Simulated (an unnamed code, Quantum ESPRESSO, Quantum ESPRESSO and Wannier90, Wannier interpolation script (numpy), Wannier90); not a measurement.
# free-standing square Ru monolayer, spacing 2.904 A: intrinsic Hall effects

How large a transverse current does the Berry curvature of free-standing square Ru monolayer, spacing 2.904 A drive, and how does it follow the filling?

Program: Quantum ESPRESSO and Wannier90. Level of theory: PBEsol, plane waves, spinors with spin–orbit coupling; Wannier interpolation. Results are calculated unless marked as measured.

## (1) The structure

The cell holds 1 atom: 1 Ru. Its edges and angles: a = 2.904 Å, b = 2.904 Å, c = 14.000 Å, α = 90.0°, β = 90.0°, γ = 90.0°. model lattice. Vacuum lies along c.

As a file:

```cif
data_structure
_symmetry_space_group_name_H-M 'P 1'
_symmetry_Int_Tables_number 1
_cell_length_a 2.9040
_cell_length_b 2.9040
_cell_length_c 14.0000
_cell_angle_alpha 90.000
_cell_angle_beta 90.000
_cell_angle_gamma 90.000
_cell_volume 118.07
loop_
_atom_site_label
_atom_site_type_symbol
_atom_site_fract_x
_atom_site_fract_y
_atom_site_fract_z
_atom_site_occupancy
Ru1 Ru 0.00000 0.00000 0.50000 1
```

 

## (2) SCF on spinors

Anomalous and spin Hall currents need spin–orbit coupling here, so the states are spinors from the start. The run fixes the density and the energy scale for the windows of the Wannier step. With the coupling on, the direction of the moments lowers the symmetry and decides which components may be finite.

Starting order: parallel moments, majority spin along (0.00, 0.00, 1.00).

Contents of scf.in:

```
&control
  calculation = 'scf', prefix = 'w', outdir = './tmp', pseudo_dir = './pseudo'
/
&system
  ibrav = 0, nat = 1, ntyp = 1
  ecutwfc = 71
  occupations = 'smearing', smearing = 'fd', degauss = 0.003675
  nbnd = 29
  noncolin = .true., lspinorb = .true.
  starting_magnetization(1) = 0.141, angle1(1) = 0.0000, angle2(1) = 0.0000
/
&electrons
  conv_thr = 1e-09, mixing_beta = 0.4, mixing_mode = 'plain', electron_maxstep = 100
/
CELL_PARAMETERS angstrom
 2.90400000 0.00000000 0.00000000
 0.00000000 2.90400000 0.00000000
 0.00000000 0.00000000 14.00000000
ATOMIC_SPECIES
 Ru 1.0 Ru.upf
ATOMIC_POSITIONS crystal
 Ru 0.00000000 0.00000000 0.50000000
K_POINTS automatic
 7 7 1 0 0 0
```

Launch:

```
$ OMP_NUM_THREADS=1 mpirun -n 2 pw.x -nk 2 -in scf.in > scf.out
```

Log:

```text
[excerpt: banner, timings and solver notes left out]
Program PWSCF v.7.5 starts
     bravais-lattice index     =            0
     lattice parameter (alat)  =       5.4878  a.u.
     unit-cell volume          =     796.7423 (a.u.)^3
     number of atoms/cell      =            1
     number of atomic types    =            1
     number of electrons       =        16.00
     number of Kohn-Sham states=           29
     kinetic-energy cutoff     =      71.0000  Ry
     charge density cutoff     =     284.0000  Ry
     scf convergence threshold =      1.0E-09
     mixing beta               =       0.4000
     number of iterations used =            8  plain     mixing
     Exchange-correlation= PBESOL
                           (   1   4  10   8   0   0   0)
     Noncollinear calculation with spin-orbit
     celldm(1)=   5.487765  celldm(2)=   0.000000  celldm(3)=   0.000000
     celldm(4)=   0.000000  celldm(5)=   0.000000  celldm(6)=   0.000000
     crystal axes: (cart. coord. in units of alat)
               a(1) = (   1.000000   0.000000   0.000000 )
               a(2) = (   0.000000   1.000000   0.000000 )
               a(3) = (   0.000000   0.000000   4.820937 )
     reciprocal axes: (cart. coord. in units 2 pi/alat)
               b(1) = (  1.000000  0.000000  0.000000 )
               b(2) = (  0.000000  1.000000  0.000000 )
               b(3) = (  0.000000  0.000000  0.207429 )
     PseudoPot. # 1 for Ru read from file:
     ./pseudo/Ru.upf
     Pseudo is Norm-conserving + core correction, Zval = 16.0
     Generated using ONCVPSP code by D. R. Hamann
     atomic species   valence    mass     pseudopotential
     Ru               16.00     1.00000     Ru( 1.00)
     16 Sym. Ops., with inversion, found
   Cartesian axes
     site n.     atom                  positions (alat units)
         1        Ru     tau(   1) = (   0.0000000   0.0000000   2.4104683  )
     number of k points=    10  Fermi-Dirac smearing, width (Ry)=  0.0037
                       cart. coord. in units 2pi/alat
        k(    1) = (   0.0000000   0.0000000   0.0000000), wk =   0.0204082
        k(    2) = (   0.0000000   0.1428571   0.0000000), wk =   0.0816327
        k(    3) = (   0.0000000   0.2857143   0.0000000), wk =   0.0816327
        k(    4) = (   0.0000000   0.4285714   0.0000000), wk =   0.0816327
        k(    5) = (   0.1428571   0.1428571   0.0000000), wk =   0.0816327
        k(    6) = (   0.1428571   0.2857143   0.0000000), wk =   0.1632653
        k(    7) = (   0.1428571   0.4285714   0.0000000), wk =   0.1632653
        k(    8) = (   0.2857143   0.2857143   0.0000000), wk =   0.0816327
[... cut ...]
          k = 0.1429 0.4286 0.0000 (  8054 PWs)   bands (ev):
   -74.2844 -72.5785 -46.1838 -45.8711 -43.1635 -42.5931 -41.8692 -41.4994
    -3.9668  -3.8908  -3.1346  -2.8240  -2.7092  -2.3873  -2.3871  -1.6878
    -0.6198  -0.6091   0.2409   0.9882   3.8320   3.9881   4.7877   4.8856
     6.4723   6.5869   7.1415   7.5230   8.0100
          k = 0.2857 0.2857 0.0000 (  8034 PWs)   bands (ev):
   -74.2827 -72.5767 -46.1872 -45.8719 -43.1735 -42.5911 -41.8711 -41.5169
    -3.7417  -3.4533  -3.1600  -3.1036  -2.6120  -2.5347  -1.8440  -1.4419
    -1.3695  -0.9531  -0.8459   0.0569   3.6380   4.4435   5.7566   5.8763
     7.0965   7.3291   7.3468   7.5196   7.8228
          k = 0.2857 0.4286 0.0000 (  8056 PWs)   bands (ev):
   -74.2758 -72.5695 -46.2127 -45.8790 -43.2124 -42.6133 -41.8711 -41.5567
    -4.0838  -3.7749  -3.1190  -3.0322  -2.7663  -2.1826  -1.9672  -1.3910
    -1.0556  -0.3784   1.3631   2.1448   4.6446   5.3015   5.4938   6.1940
     7.5425   7.6573   8.1475   8.6481   9.0725
          k = 0.4286 0.4286 0.0000 (  8034 PWs)   bands (ev):
   -74.2689 -72.5622 -46.2367 -45.8857 -43.2508 -42.6319 -41.8716 -41.5987
    -4.6265  -3.6639  -3.5398  -3.3223  -2.8033  -1.9883  -1.8708  -0.6569
    -0.3269   0.6552   2.9573   3.6276   4.9272   5.5535   7.0302   7.9313
     8.2969   9.0149   9.2273   9.3405   9.4108
     the Fermi energy is    -1.4265 ev
!    total energy              =    -201.72671869 Ry
     estimated scf accuracy    <          1.1E-10 Ry
     smearing contrib. (-TS)   =      -0.00119253 Ry
     internal energy E=F+TS    =    -201.72552616 Ry
     The total energy is F=E-TS. E is the sum of the following terms:
     one-electron contribution =    -439.15539371 Ry
     hartree contribution      =     217.49855420 Ry
     xc contribution           =     -33.63171229 Ry
     ewald contribution        =      53.56302563 Ry
     total magnetization       =    -0.00     0.00     2.63 Bohr mag/cell
     absolute magnetization    =     2.65 Bohr mag/cell
     convergence has been achieved in  12 iterations
     XML data file, charge density, pseudopotentials, collected wavefunctions
     Called by init_run:
     Called by electrons:
     Called by c_bands:
     Called by *egterg:
     Called by h_psi:
                                        0.00s GPU  (     285 calls)
     General routines
     Parallel routines
=------------------------------------------------------------------------------=
   JOB DONE.
=------------------------------------------------------------------------------=
=------------------------------------------------------------------------------=
   JOB DONE.
=------------------------------------------------------------------------------=
```

Wall time 34 s (2 MPI ranks of Arm Neoverse V2, shared host); 68 s of CPU time.

This step gave:

* Fermi energy: -1.427 eV
* magnetization: 0, 0, 2.63 μB
* absolute magnetization: 2.65 μB

Spin moment in the sphere by atom:

```tsv
atom	x (μB)	y (μB)	z (μB)	size
Ru1	0.00	0.00	2.35	2.35
```

The run ends ferromagnetic, in the typed pattern.

## (3) States along a path

A path that lies mostly off the mesh serves as the test of the interpolation.

Contents of bands.in:

```
&control
  calculation = 'bands', prefix = 'w', outdir = './tmp', pseudo_dir = './pseudo', verbosity = 'low'
/
&system
  ibrav = 0, nat = 1, ntyp = 1
  ecutwfc = 71
  occupations = 'smearing', smearing = 'fd', degauss = 0.003675
  nbnd = 29
  noncolin = .true., lspinorb = .true.
  starting_magnetization(1) = 0.141, angle1(1) = 0.0000, angle2(1) = 0.0000
/
&electrons
  conv_thr = 1e-09, mixing_beta = 0.4, mixing_mode = 'plain', electron_maxstep = 100, diago_full_acc = .true.
/
CELL_PARAMETERS angstrom
 2.90400000 0.00000000 0.00000000
 0.00000000 2.90400000 0.00000000
 0.00000000 0.00000000 14.00000000
ATOMIC_SPECIES
 Ru 1.0 Ru.upf
ATOMIC_POSITIONS crystal
 Ru 0.00000000 0.00000000 0.50000000
K_POINTS crystal_b
4
 0.00000000 0.00000000 0.00000000 10
 0.00000000 0.50000000 0.00000000 10
 0.50000000 0.50000000 0.00000000 10
 0.00000000 0.00000000 0.00000000 10
```

Launch:

```
$ OMP_NUM_THREADS=1 mpirun -n 2 pw.x -nk 2 -in bands.in > bands.out
```

Log:

```text
[excerpt: banner, timings and solver notes left out]
[banner, memory and clock lines left out]
     bravais-lattice index     =            0
     lattice parameter (alat)  =       5.4878  a.u.
     unit-cell volume          =     796.7423 (a.u.)^3
     number of atoms/cell      =            1
     number of atomic types    =            1
     number of electrons       =        16.00
     number of Kohn-Sham states=           29
     kinetic-energy cutoff     =      71.0000  Ry
     charge density cutoff     =     284.0000  Ry
     Exchange-correlation= PBESOL
[...]
-1.4276  -0.6060  -0.3616  -0.0051   0.4112   0.7358   3.0098   3.1372
     4.1119   4.2596   4.6881   4.9206   7.6569
          k = 0.0000 0.0000 0.0000 (  8127 PWs)   bands (ev):
   -74.3078 -72.6031 -46.0962 -45.8484 -43.0281 -42.5118 -41.8682 -41.3627
    -5.4507  -4.7880  -4.6194  -3.6379  -3.5018  -2.3063  -2.1107  -1.5463
    -1.3624  -0.4223  -0.2592  -0.2043   0.4262   0.4857   2.9237   3.0514
     4.0125   4.1545   4.6058   4.8406   7.5552
     XML data file, pseudopotentials, collected wavefunctions
                                        0.00s GPU  (     857 calls)
                                        0.00s GPU  (     857 calls)
```

Run time: 67 s. Hardware: 2 MPI ranks; 2.2 min of CPU time.

## (4) Non-self-consistent run

This interface needs every point of a uniform mesh, without symmetry, and many empty states for the outer window.

Contents of nscf.in:

```
&control
  calculation = 'nscf', prefix = 'w', outdir = './tmp', pseudo_dir = './pseudo', verbosity = 'low'
/
&system
  ibrav = 0, nat = 1, ntyp = 1
  ecutwfc = 71
  occupations = 'smearing', smearing = 'fd', degauss = 0.003675
  nbnd = 89
  noncolin = .true., lspinorb = .true.
  starting_magnetization(1) = 0.141, angle1(1) = 0.0000, angle2(1) = 0.0000
  nosym = .true., noinv = .true.
/
&electrons
  conv_thr = 1e-09, mixing_beta = 0.4, mixing_mode = 'plain', electron_maxstep = 100, diago_full_acc = .true.
/
CELL_PARAMETERS angstrom
 2.90400000 0.00000000 0.00000000
 0.00000000 2.90400000 0.00000000
 0.00000000 0.00000000 14.00000000
ATOMIC_SPECIES
 Ru 1.0 Ru.upf
ATOMIC_POSITIONS crystal
 Ru 0.00000000 0.00000000 0.50000000
K_POINTS crystal
25
 0.0000000000 0.0000000000 0.0000000000 0.04000000
 0.0000000000 0.2000000000 0.0000000000 0.04000000
 0.0000000000 0.4000000000 0.0000000000 0.04000000
 ... (the rest of the uniform mesh)
```

Launch:

```
$ OMP_NUM_THREADS=1 mpirun -n 2 pw.x -nk 2 -in nscf.in > nscf.out
```

Log:

```text
[excerpt: banner, timings and solver notes left out]
[banner, memory and clock lines left out]
     bravais-lattice index     =            0
     lattice parameter (alat)  =       5.4878  a.u.
     unit-cell volume          =     796.7423 (a.u.)^3
     number of atoms/cell      =            1
     number of atomic types    =            1
     number of electrons       =        16.00
     number of Kohn-Sham states=           89
     kinetic-energy cutoff     =      71.0000  Ry
     charge density cutoff     =     284.0000  Ry
[...]
19.1427  19.6174  19.6677  19.7326  19.8411  19.8764  19.9310  20.0456
    20.5789  20.9413  21.0060  21.4959  21.7744  22.0044  22.0823  22.3385
    22.7343  22.8651  23.7930  24.1927  24.2244  24.6137  25.1408  25.2309
    25.3822  25.4293  25.6791  25.6919  25.9465  26.2329  26.4276  26.4605
    26.5265
     the Fermi energy is    -1.3935 ev
     (compare with:    -1.4265 eV, computed in scf)
     XML data file, pseudopotentials, collected wavefunctions
                                        0.00s GPU  (     739 calls)
                                        0.00s GPU  (     739 calls)
```

Run time: 4.2 min. Hardware: 2 MPI ranks.

## (5) The interface to Wannier90

Overlaps between neighbouring points give spreads and the position operator; the spin matrices serve the spin current.

Contents of pw2wan.in:

```
&inputpp
  outdir = './tmp', prefix = 'w', seedname = 'w'
  write_mmn = .true., write_amn = .true., write_spn = .true., spn_formatted = .true.
/
```

Launch:

```
$ OMP_NUM_THREADS=1 mpirun -n 2 pw2wannier90.x -in pw2wan.in > pw2wannier90.out
```

Log:

```text
[excerpt: banner, timings and solver notes left out]
[banner, memory and clock lines left out]
     Reading nscf_save data
     ./tmp/w.save/
     IMPORTANT: XC functional enforced from input :
     Exchange-correlation= PBESOL
                           (   1   4  10   8   0   0   0)
     Any further DFT definition will be discarded
     Please, verify this is what you really want
     Reading collected, re-writing distributed wavefunctions
      Spin CASE ( non-collinear )
  Wannier mode is: standalone
  -----------------
  *** Reading nnkp
  -----------------
[...]
0.000000    0.000000    2.410468  1  1  1    1.000000
[... cut ...]
  *** Compute  A projections
  Number of local k points =       25
  AMN calculated
  ---------------
  *** Compute  M
  ---------------
  Number of local k points =       25
  MMN calculated
  ------------------
  *** Compute  Spin
  ------------------
  Number of local k points =       25
  SPIN calculated
  *** Orbital terms are not computed
  *** SHC terms are not computed
  ----------------
  *** Write bands
  ----------------
  *** Plot info is not printed
  *** Parity info is not printed
  ------------
  *** Stop pp
  ------------
     Internal routines:
     Internal routines:
```

Wall time 33 s (2 MPI ranks).

## (6) Wannier90

The subspace is chosen for smoothness across the zone with the frozen states kept; with no localisation steps the functions are the projections of the trial orbitals on that subspace.

Contents of w.win:

```
num_wann = 18
num_bands = 81
exclude_bands = 1-8
dis_win_max = 25.37
dis_froz_max = 1.57
dis_num_iter = 100
dis_conv_tol = 1e-7
dis_mix_ratio = 0.8
num_iter = 0
conv_tol = 1e-6
conv_window = 4
num_print_cycles = 50
guiding_centres = true
spinors = true
spn_formatted = true
write_u_matrices = true
begin projections
f=0.000000,0.000000,0.500000:s;p;d
end projections
begin unit_cell_cart
ang
 2.90400000 0.00000000 0.00000000
 0.00000000 2.90400000 0.00000000
 0.00000000 0.00000000 14.00000000
end unit_cell_cart
begin atoms_frac
Ru 0.00000000 0.00000000 0.50000000
end atoms_frac
mp_grid = 5 5 1
begin kpoints
 0.0000000000 0.0000000000 0.0000000000
 0.0000000000 0.2000000000 0.0000000000
 0.0000000000 0.4000000000 0.0000000000
 ... (the rest of the uniform mesh)
end kpoints
```

Launch:

```
$ OMP_NUM_THREADS=1 mpirun -n 2 wannier90.x w > wannier90.out
```

Log:

```text
[excerpt: banners, tables of k-points and intermediate centres left out]
                                    SYSTEM
                                    ------
                              Lattice Vectors (Ang)
                    a_1     2.904000   0.000000   0.000000
                    a_2     0.000000   2.904000   0.000000
                    a_3     0.000000   0.000000  14.000000
                   Unit Cell Volume:     118.06502  (Ang^3)
                        Reciprocal-Space Vectors (Ang^-1)
                    b_1     2.163631   0.000000   0.000000
                    b_2     0.000000   2.163631   0.000000
                    b_3     0.000000   0.000000   0.448799
 *----------------------------------------------------------------------------*
 |   Site       Fractional Coordinate          Cartesian Coordinate (Ang)     |
 +----------------------------------------------------------------------------+
 | ru   1   0.00000   0.00000   0.50000   |    0.00000   0.00000   7.00000    |
 *----------------------------------------------------------------------------*
                                ------------
                                K-POINT GRID
                                ------------
             Grid size =  5 x  5 x  1      Total points =   25
 *---------------------------------- MAIN ------------------------------------*
 |  Number of Wannier Functions               :                18             |
 |  Number of Objective Wannier Functions     :                18             |
 |  Number of input Bloch states              :                81             |
 |  Output verbosity (1=low, 5=high)          :                 1             |
[... cut ...]
 |  Iter     Omega_I(i-1)      Omega_I(i)      Delta (frac.)    Time   |<-- DIS
 +---------------------------------------------------------------------+<-- DIS
[... further iterations ...]
             <<<      Delta < 1.000E-07  over  3 iterations     >>>
             <<< Disentanglement convergence criteria satisfied >>>
        Final Omega_I    18.93198228 (Ang^2)
 +----------------------------------------------------------------------------+
 Writing checkpoint file w.chk... done
 *------------------------------- WANNIERISE ---------------------------------*
[... further iterations ...]
 | Iter  Delta Spread     RMS Gradient      Spread (Ang^2)  |<-- CONV
 +--------------------------------------------------------------------+<-- CONV
 Initial State
      0     0.306E+02     0.0000000000       30.6132618096  <-- CONV
 Final State
  WF centre and spread    1  (  0.000000,  0.000000,  7.000000 )     2.33459659
  WF centre and spread    2  (  0.000000, -0.000000,  7.000000 )     2.38589398
  WF centre and spread    3  ( -0.000000, -0.000000,  7.000000 )     3.14398773
  WF centre and spread    4  ( -0.000000,  0.000000,  7.000000 )     2.78051428
  WF centre and spread    5  ( -0.000000,  0.000000,  7.000000 )     2.64664368
  WF centre and spread    6  (  0.000000, -0.000000,  7.000000 )     2.77593943
  WF centre and spread    7  ( -0.000000,  0.000000,  7.000000 )     2.64664368
  WF centre and spread    8  (  0.000000, -0.000000,  7.000000 )     2.77593943
  WF centre and spread    9  (  0.000000,  0.000000,  7.000000 )     0.87814580
  WF centre and spread   10  (  0.000000, -0.000000,  7.000000 )     0.97348114
  WF centre and spread   11  ( -0.000000, -0.000000,  7.000000 )     0.91787920
  WF centre and spread   12  ( -0.000000, -0.000000,  7.000000 )     0.99959356
  WF centre and spread   13  ( -0.000000, -0.000000,  7.000000 )     0.91787920
  WF centre and spread   14  (  0.000000, -0.000000,  7.000000 )     0.99959356
  WF centre and spread   15  ( -0.000000,  0.000000,  7.000000 )     0.80050314
  WF centre and spread   16  (  0.000000, -0.000000,  7.000000 )     0.81651699
  WF centre and spread   17  ( -0.000000,  0.000000,  7.000000 )     0.88010493
  WF centre and spread   18  (  0.000000,  0.000000,  7.000000 )     0.93940547
  Sum of centres and spreads ( -0.000000, -0.000000,126.000000 )    30.61326181
         Spreads (Ang^2)       Omega I      =    18.931982282
        ================       Omega D      =     0.000487108
                               Omega OD     =    11.680792419
    Final Spread (Ang^2)       Omega Total  =    30.613261810
 Writing checkpoint file w.chk... done
 *---------------------------------------------------------------------------*
 |                               PLOTTING                                    |
 *---------------------------------------------------------------------------*
 All done: wannier90 exiting
```

Hardware: 2 MPI ranks.

This step gave:

- gauge-invariant spread: 18.93 Å²
- diagonal spread: 4.87e-4 Å²
- off-diagonal spread: 11.68 Å²
- total spread: 30.61 Å²

[end of part 1 of 3]

[Logs and program files are shortened in this print: banners, set-up blocks, solver, clock and traceback lines can be left out without a mark of their own.]

[Logs are printed without paths, hosts, clocks, repeated set-up lines and the standing remarks that a program may print on its own settings, such as how far it seeks lower states.]

[Hosts, paths, dates, database ids (printed as entryN), source tags and the programs' standing remarks are cut or masked in the printed files.]

[Where a cell is said to come from a database of computed structures, the database is the Materials Project.]

[Lattice constants of own cells that a recipe calls measured were typed without a cited source.]
